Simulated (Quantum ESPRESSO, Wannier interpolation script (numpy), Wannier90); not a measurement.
# 1T NiSe2 monolayer: intrinsic spin Hall effect, part 2 of 3

How well does 1T NiSe2 monolayer turn a charge current into a spin current?

Quantum ESPRESSO and Wannier90; PBE, plane waves, spinors with spin–orbit coupling; Wannier interpolation.

So far. Step 3 (Relaxation): Over 9 geometries the lattice constant goes from 3.494 to 3.527 Å and the thickness between the outer atoms from 2.52 to 2.49 Å; the total force ends at 0.0041 eV/Å. Step 4 (The state with spin–orbit coupling): The run, held to time reversal, converged; its Fermi energy lies at 0.66 eV on this program's zero.

## 8. Wannier90

Level of this step: PBE plane-wave DFT on spinors with spin-orbit coupling, PseudoDojo norm-conserving fully relativistic potentials; Wannier functions (Wannier90).

The subspace is chosen for smoothness across the zone with the frozen states kept; with no localisation steps the functions are the projections of the trial orbitals on that subspace.

w.win reads:

```
num_wann = 28
num_bands = 94
exclude_bands = 1-28
dis_win_max = 20.93
dis_froz_max = 3.78
dis_num_iter = 100
dis_conv_tol = 1e-7
dis_mix_ratio = 0.8
num_iter = 0
conv_tol = 1e-6
conv_window = 4
num_print_cycles = 50
guiding_centres = true
spinors = true
spn_formatted = true
write_u_matrices = true
begin projections
f=0.000000,-0.000000,0.500000:s;d
f=0.333333,0.666667,0.578675:s;p
f=0.666667,0.333333,0.421325:s;p
end projections
begin unit_cell_cart
ang
 3.52680105 0.00000000 0.00000000
 -1.76340053 3.05429931 0.00000000
 0.00000000 0.00000000 15.82000000
end unit_cell_cart
begin atoms_frac
Ni 0.00000000 -0.00000000 0.50000000
Se 0.33333333 0.66666667 0.57867505
Se 0.66666667 0.33333333 0.42132495
end atoms_frac
mp_grid = 5 5 1
begin kpoints
 0.0000000000 0.0000000000 0.0000000000
 0.0000000000 0.2000000000 0.0000000000
 0.0000000000 0.4000000000 0.0000000000
 ... (the rest of the uniform mesh)
end kpoints
```

The run is started by

```
$ OMP_NUM_THREADS=1 mpirun -n 4 wannier90.x w > wannier90.out
```

Output:

```text
[excerpt: banners, tables of k-points and intermediate centres left out]
                                    SYSTEM
                                    ------
                              Lattice Vectors (Ang)
                    a_1     3.526801   0.000000   0.000000
                    a_2    -1.763401   3.054299   0.000000
                    a_3     0.000000   0.000000  15.820000
                   Unit Cell Volume:     170.41155  (Ang^3)
                        Reciprocal-Space Vectors (Ang^-1)
                    b_1     1.781554   1.028580  -0.000000
                    b_2     0.000000   2.057161   0.000000
                    b_3     0.000000  -0.000000   0.397167
 *----------------------------------------------------------------------------*
 |   Site       Fractional Coordinate          Cartesian Coordinate (Ang)     |
 +----------------------------------------------------------------------------+
 | ni   1   0.00000   0.00000   0.50000   |    0.00000   0.00000   7.91000    |
 | se   1   0.33333   0.66667   0.57868   |   -0.00000   2.03620   9.15464    |
 | se   2   0.66667   0.33333   0.42132   |    1.76340   1.01810   6.66536    |
 *----------------------------------------------------------------------------*
                                ------------
                                K-POINT GRID
                                ------------
             Grid size =  5 x  5 x  1      Total points =   25
 *---------------------------------- MAIN ------------------------------------*
 |  Number of Wannier Functions               :                28             |
 |  Number of Objective Wannier Functions     :                28             |
[... cut ...]
 | Iter  Delta Spread     RMS Gradient      Spread (Ang^2)  |<-- CONV
 +--------------------------------------------------------------------+<-- CONV
 Initial State
      0     0.368E+02     0.0000000000       36.8475178800  <-- CONV
 Final State
  WF centre and spread    1  (  0.000000, -0.000000,  7.910121 )     1.99531316
  WF centre and spread    2  (  0.000000, -0.000000,  7.910121 )     1.99531317
  WF centre and spread    3  (  0.000000,  0.000000,  7.909999 )     0.52358676
  WF centre and spread    4  (  0.000000, -0.000000,  7.909999 )     0.52358676
  WF centre and spread    5  (  0.000000,  0.000000,  7.910001 )     0.52465680
  WF centre and spread    6  ( -0.000000,  0.000000,  7.910001 )     0.52465680
  WF centre and spread    7  ( -0.000000, -0.000000,  7.910001 )     0.52465688
  WF centre and spread    8  ( -0.000000, -0.000000,  7.910001 )     0.52465688
  WF centre and spread    9  (  0.000000,  0.000002,  7.910000 )     0.53435678
  WF centre and spread   10  (  0.000000,  0.000002,  7.910000 )     0.53435678
  WF centre and spread   11  ( -0.000000, -0.000002,  7.910000 )     0.53435696
  WF centre and spread   12  ( -0.000000, -0.000002,  7.910000 )     0.53435696
  WF centre and spread   13  ( -0.000017,  2.036209,  9.130220 )     1.17098374
  WF centre and spread   14  ( -0.000017,  2.036209,  9.130220 )     1.17098373
  WF centre and spread   15  ( -0.000000,  2.036200,  9.173408 )     1.88236038
  WF centre and spread   16  ( -0.000000,  2.036200,  9.173408 )     1.88236038
  WF centre and spread   17  (  0.000017,  2.046389,  9.104740 )     1.92001585
  WF centre and spread   18  (  0.000017,  2.046389,  9.104740 )     1.92001585
  WF centre and spread   19  ( -0.000000,  2.025539,  9.104738 )     1.92006179
  WF centre and spread   20  ( -0.000000,  2.025539,  9.104738 )     1.92006178
  WF centre and spread   21  (  1.763417,  1.018090,  6.689929 )     1.17102539
  WF centre and spread   22  (  1.763417,  1.018090,  6.689929 )     1.17102539
  WF centre and spread   23  (  1.763401,  1.018100,  6.646441 )     1.88227464
  WF centre and spread   24  (  1.763401,  1.018100,  6.646441 )     1.88227464
  WF centre and spread   25  (  1.763383,  1.007890,  6.715277 )     1.92003195
  WF centre and spread   26  (  1.763383,  1.007890,  6.715277 )     1.92003195
  WF centre and spread   27  (  1.763401,  1.028781,  6.715279 )     1.92007786
  WF centre and spread   28  (  1.763401,  1.028781,  6.715279 )     1.92007786
  Sum of centres and spreads ( 14.107204, 24.434396,221.480309 )    36.84751787
         Spreads (Ang^2)       Omega I      =    26.476810927
        ================       Omega D      =     0.039327028
                               Omega OD     =    10.331379925
    Final Spread (Ang^2)       Omega Total  =    36.847517880
 Writing checkpoint file w.chk... done
 *---------------------------------------------------------------------------*
 |                               PLOTTING                                    |
 *---------------------------------------------------------------------------*
 All done: wannier90 exiting
```

Hardware: 4 MPI ranks of Arm Neoverse V2, shared host.

This step gave:

- gauge-invariant spread: 26.48 Å²
- diagonal spread: 0.03933 Å²
- off-diagonal spread: 10.33 Å²
- total spread: 36.85 Å²

## 9. Check of the interpolation

Before any sum the model is held against the path.

w.win reads:

```
(the same file with)
geninterp = true
```

The run is started by

```
$ OMP_NUM_THREADS=1 postw90.x w > geninterp.out
```

Output:

```text
[excerpt: banners, tables of k-points and intermediate centres left out]
                                    SYSTEM
                                    ------
                              Lattice Vectors (Ang)
                    a_1     3.526801   0.000000   0.000000
                    a_2    -1.763401   3.054299   0.000000
                    a_3     0.000000   0.000000  15.820000
                   Unit Cell Volume:     170.41155  (Ang^3)
                        Reciprocal-Space Vectors (Ang^-1)
                    b_1     1.781554   1.028580  -0.000000
                    b_2     0.000000   2.057161   0.000000
                    b_3     0.000000  -0.000000   0.397167
 *----------------------------------------------------------------------------*
 |   Site       Fractional Coordinate          Cartesian Coordinate (Ang)     |
 +----------------------------------------------------------------------------+
 | ni   1   0.00000   0.00000   0.50000   |    0.00000   0.00000   7.91000    |
 | se   1   0.33333   0.66667   0.57868   |   -0.00000   2.03620   9.15464    |
 | se   2   0.66667   0.33333   0.42132   |    1.76340   1.01810   6.66536    |
 *----------------------------------------------------------------------------*
 *-------------------------------- POSTW90 -----------------------------------*
 |  Number of Wannier Functions               :                28             |
 |  Number of electrons per state             :                 1             |
 |  Scissor shift applied to conduction bands :             0.000             |
 |  Number of valence bands                   :       not defined             |
 |  Fermi energy (eV)                         :             0.000             |
 |  Output verbosity (1=low, 5=high)          :                 1             |
[... cut ...]
 *----------------------------------------------------------------------------*
 *----------------------------------------------------------------------------*
 *------------------------Generic Band Interpolation--------------------------*
 |  Compute Properties at given k-points      :                 T             |
 |  Calculate band gradients                  :                 F             |
 |  Write data into a single file             :                 T             |
 *----------------------------------------------------------------------------*
 *---------------------------------- K-MESH ----------------------------------*
 +----------------------------------------------------------------------------+
 |                    Distance to Nearest-Neighbour Shells                    |
 |                    ------------------------------------                    |
 |          Shell             Distance (Ang^-1)          Multiplicity         |
 |          -----             -----------------          ------------         |
 +----------------------------------------------------------------------------+
 | The b-vectors are chosen automatically                                     |
 | The following shells are used:                       1,  2                 |
 +----------------------------------------------------------------------------+
 |                        Shell   # Nearest-Neighbours                        |
 |                        -----   --------------------                        |
 |                          1               2                                 |
 |                          2               6                                 |
 +----------------------------------------------------------------------------+
 | Completeness relation is fully satisfied [Eq. (B1), PRB 56, 12847 (1997)]  |
 +----------------------------------------------------------------------------+
 |                  b_k Vectors (Ang^-1) and Weights (Ang^2)                  |
 |                  ----------------------------------------                  |
 |            No.         b_k(x)      b_k(y)      b_k(z)        w_b           |
 |            ---        --------------------------------     --------        |
 +----------------------------------------------------------------------------+
 |                           b_k Directions (Ang^-1)                          |
 |                           -----------------------                          |
 |            No.           x           y           z                         |
 |            ---        --------------------------------                     |
 +----------------------------------------------------------------------------+
 Reading restart information from file w.chk :
 written on   at 23:39:50 ... done
 *---------------------------------------------------------------------------*
 |                      Generic Band Interpolation routines                  |
 *---------------------------------------------------------------------------*
 |                                All done.                                  |
 *---------------------------------------------------------------------------*
 *===========================================================================*
 *===========================================================================*
 All done: postw90 exiting
```

Wannier model against the run's bands. The electronic bands at the labelled points (eV, zero at the Fermi level; # counts the bands kept):

| point | #15 | #16 | #17 | #18 | #19 | #20 | #21 | #22 |
| --- | --- | --- | --- | --- | --- | --- | --- | --- |
| Γ | -0.35 | -0.35 | -0.06 | -0.06 | 1.24 | 1.24 | 1.42 | 1.42 |
| halfway | -1.19 | -1.19 | -0.91 | -0.91 | 0.00 | 0.00 | 1.18 | 1.18 |
| M | -2.19 | -2.19 | -2.16 | -2.16 | 0.66 | 0.66 | 1.15 | 1.15 |
| halfway | -1.97 | -1.97 | -1.79 | -1.79 | 0.37 | 0.37 | 0.64 | 0.64 |
| K | -1.86 | -1.86 | -1.80 | -1.80 | 0.26 | 0.26 | 0.33 | 0.33 |
| halfway | -1.65 | -1.65 | -0.77 | -0.77 | 0.30 | 0.30 | 0.57 | 0.57 |
| Γ | -0.35 | -0.35 | -0.06 | -0.06 | 1.24 | 1.24 | 1.42 | 1.42 |

The same for DFT:

```csv
point,#15,#16,#17,#18,#19,#20,#21,#22
Γ,-0.35,-0.35,-0.06,-0.06,1.24,1.24,1.42,1.42
M,-2.19,-2.19,-2.16,-2.16,0.67,0.67,1.15,1.15
K,-1.86,-1.86,-1.79,-1.79,0.24,0.24,0.30,0.30
Γ,-0.35,-0.35,-0.06,-0.06,1.24,1.24,1.42,1.42
```

Read from the output:

```yaml
miss_along_the_path_near_the_fermi_energy_r_m_s: 0.016 eV
miss_along_the_path_near_the_fermi_energy_largest: 0.0588 eV
```

## 10. Berry-phase sums

Now the model is summed over the zone. Several meshes show the convergence; the finer ones use the symmetry of the state to skip equivalent points.

A script takes Wannier90's subspace and gauge as they are, with no iterations of its own, and reads the exact spin matrices. Pairs of states closer than 0.02 eV are damped in the spin and orbital sums (the key broadening serves the optics alone). Meshes are rounded to multiples of the Wannier mesh, and the results are averaged over the point group, which imposes its zeros and equalities. The cell holds 15.8 Å along the normal, vacuum included. Logs give S/cm of that cell; tables and results give the sheet's conductance, and components with a current or field along the normal have no meaning.

berry.in reads:

```
seed = w
model = wannier90
reduce_mesh = true
fermi_energy = 0.72504
temperature = 100
threads = 4
meshes = 55 55 1  115 115 1  170 170 1
outer_window = -14.56 20.93
frozen_window = -14.56 3.78
broadening = 0.05
filled_bands = 22
```

The run is started by

```
$ python berry.py berry.in
```

Output:

```text
Wannier interpolation of Berry-phase quantities

 bands 94, functions 28, k-points 25 (5 5 1), neighbours 8
 states in the outer window: 82 to 92; frozen: 26 to 26
 subspace: Omega_I = 26.4768 A^2 [...]; least singular value of the projections 4.29e-01; [...]; share on the trial orbitals 0.9626
 total spread 36.8475 A^2
   n      centre (A)                     spread (A^2)
   1    0.0000    0.0000    7.9101     1.9953
   2    0.0000    0.0000    7.9101     1.9953
   3    0.0000    0.0000    7.9100     0.5236
   4    0.0000    0.0000    7.9100     0.5236
   5    0.0000    0.0000    7.9100     0.5247
   6    0.0000    0.0000    7.9100     0.5247
[...]
sums are averaged over 24 operations of the point group (12 with time reversal)
 model ready after 1 s

 anomalous Hall conductivity at the Fermi level (S/cm)
   mesh            T = 0: yz          zx          xy    |  T: yz          zx          xy       seconds   points summed
   55   55    1          0.0         0.0         0.0  |         0.0         0.0         0.0       1.0      3025
  115  115    1          0.0         0.0         0.0  |         0.0         0.0         0.0       0.5      1400
  170  170    1          0.0         0.0         0.0  |         0.0         0.0         0.0       1.0      2850
 mesh 55 55 1: spin Hall z:xy x:yz y:zx      11.9       0.8       2.7; orbital    -509.0    -179.2    -183.2; Nernst   0.000   0.000   0.000
 mesh 115 115 1: spin Hall z:xy x:yz y:zx      11.7       0.8       2.7; orbital    -510.5    -179.3    -183.6; Nernst   0.000   0.000   0.000
 mesh 170 170 1: spin Hall z:xy x:yz y:zx      11.5       0.8       2.7; orbital    -511.5    -179.4    -184.2; Nernst   0.000   0.000   0.000
 largest part removed by the averaging on the shifted mesh 55 55 1 (noise of model and mesh): ahc 0, shc 0, ohc 0

 at the Fermi level, T = 100 K: states below 22.106, density of states 2.084 /eV a cell
[...]
plasma energies xx yy zz (eV):    1.565    1.565    0.000
[...]
spin Hall conductivity ((hbar/e) S/cm); rows current, columns field
   x        -1.6        0.0        0.0
             0.0        1.6        0.8
             0.0       -2.7        0.0
   y         0.0        1.6       -0.8
             1.6        0.0        0.0
             2.7        0.0        0.0
   z         0.0       11.5        0.0
           -11.5        0.0        0.0
             0.0        0.0        0.0
 orbital (atom-centred) Hall conductivity ((hbar/e) S/cm); rows current, columns field
   x        38.1        0.0        0.0
             0.0      -38.1     -179.4
             0.0      184.2        0.0
   y         0.0      -38.1      179.4
           -38.1        0.0        0.0
          -184.2        0.0        0.0
   z         0.0     -511.5        0.0
           511.5        0.0        0.0
             0.0        0.0        0.0
[...]
hybrid Wannier centres of the lowest 22 bands of the model
   normal  place   least direct gap (eV)   Z2
   b3      0.0          0.594                  0

 done after 4 s
```

The job ended after 4.3 s (4 threads; peak memory 0.19 GiB; 11 s of CPU time).

The coarse mesh showed a gap, so the Fermi energy was left as typed; on the dense mesh the bands cross it and the electron count is off, so these sums are not taken as properties.

Read from the output:

* least singular value of the projections: 0.4294
* miss along the path near the Fermi energy, r.m.s.: 0.016 eV
* miss along the path near the Fermi energy, largest: 0.0588 eV

[end of part 2 of 3]

[Logs and program files are shortened in this print: banners, set-up blocks, solver, clock and traceback lines can be left out without a mark of their own.]

[Logs are printed without paths, hosts, clocks, repeated set-up lines and the standing remarks that a program may print on its own settings, such as how far it seeks lower states.]

[Hosts, paths, dates, database ids (printed as entryN), source tags and the programs' standing remarks are cut or masked in the printed files.]

[Where a cell is said to come from a database of computed structures, the database is the Materials Project.]

[Lattice constants of own cells that a recipe calls measured were typed without a cited source.]

[This study's Quantum ESPRESSO runs used version 7.5.]
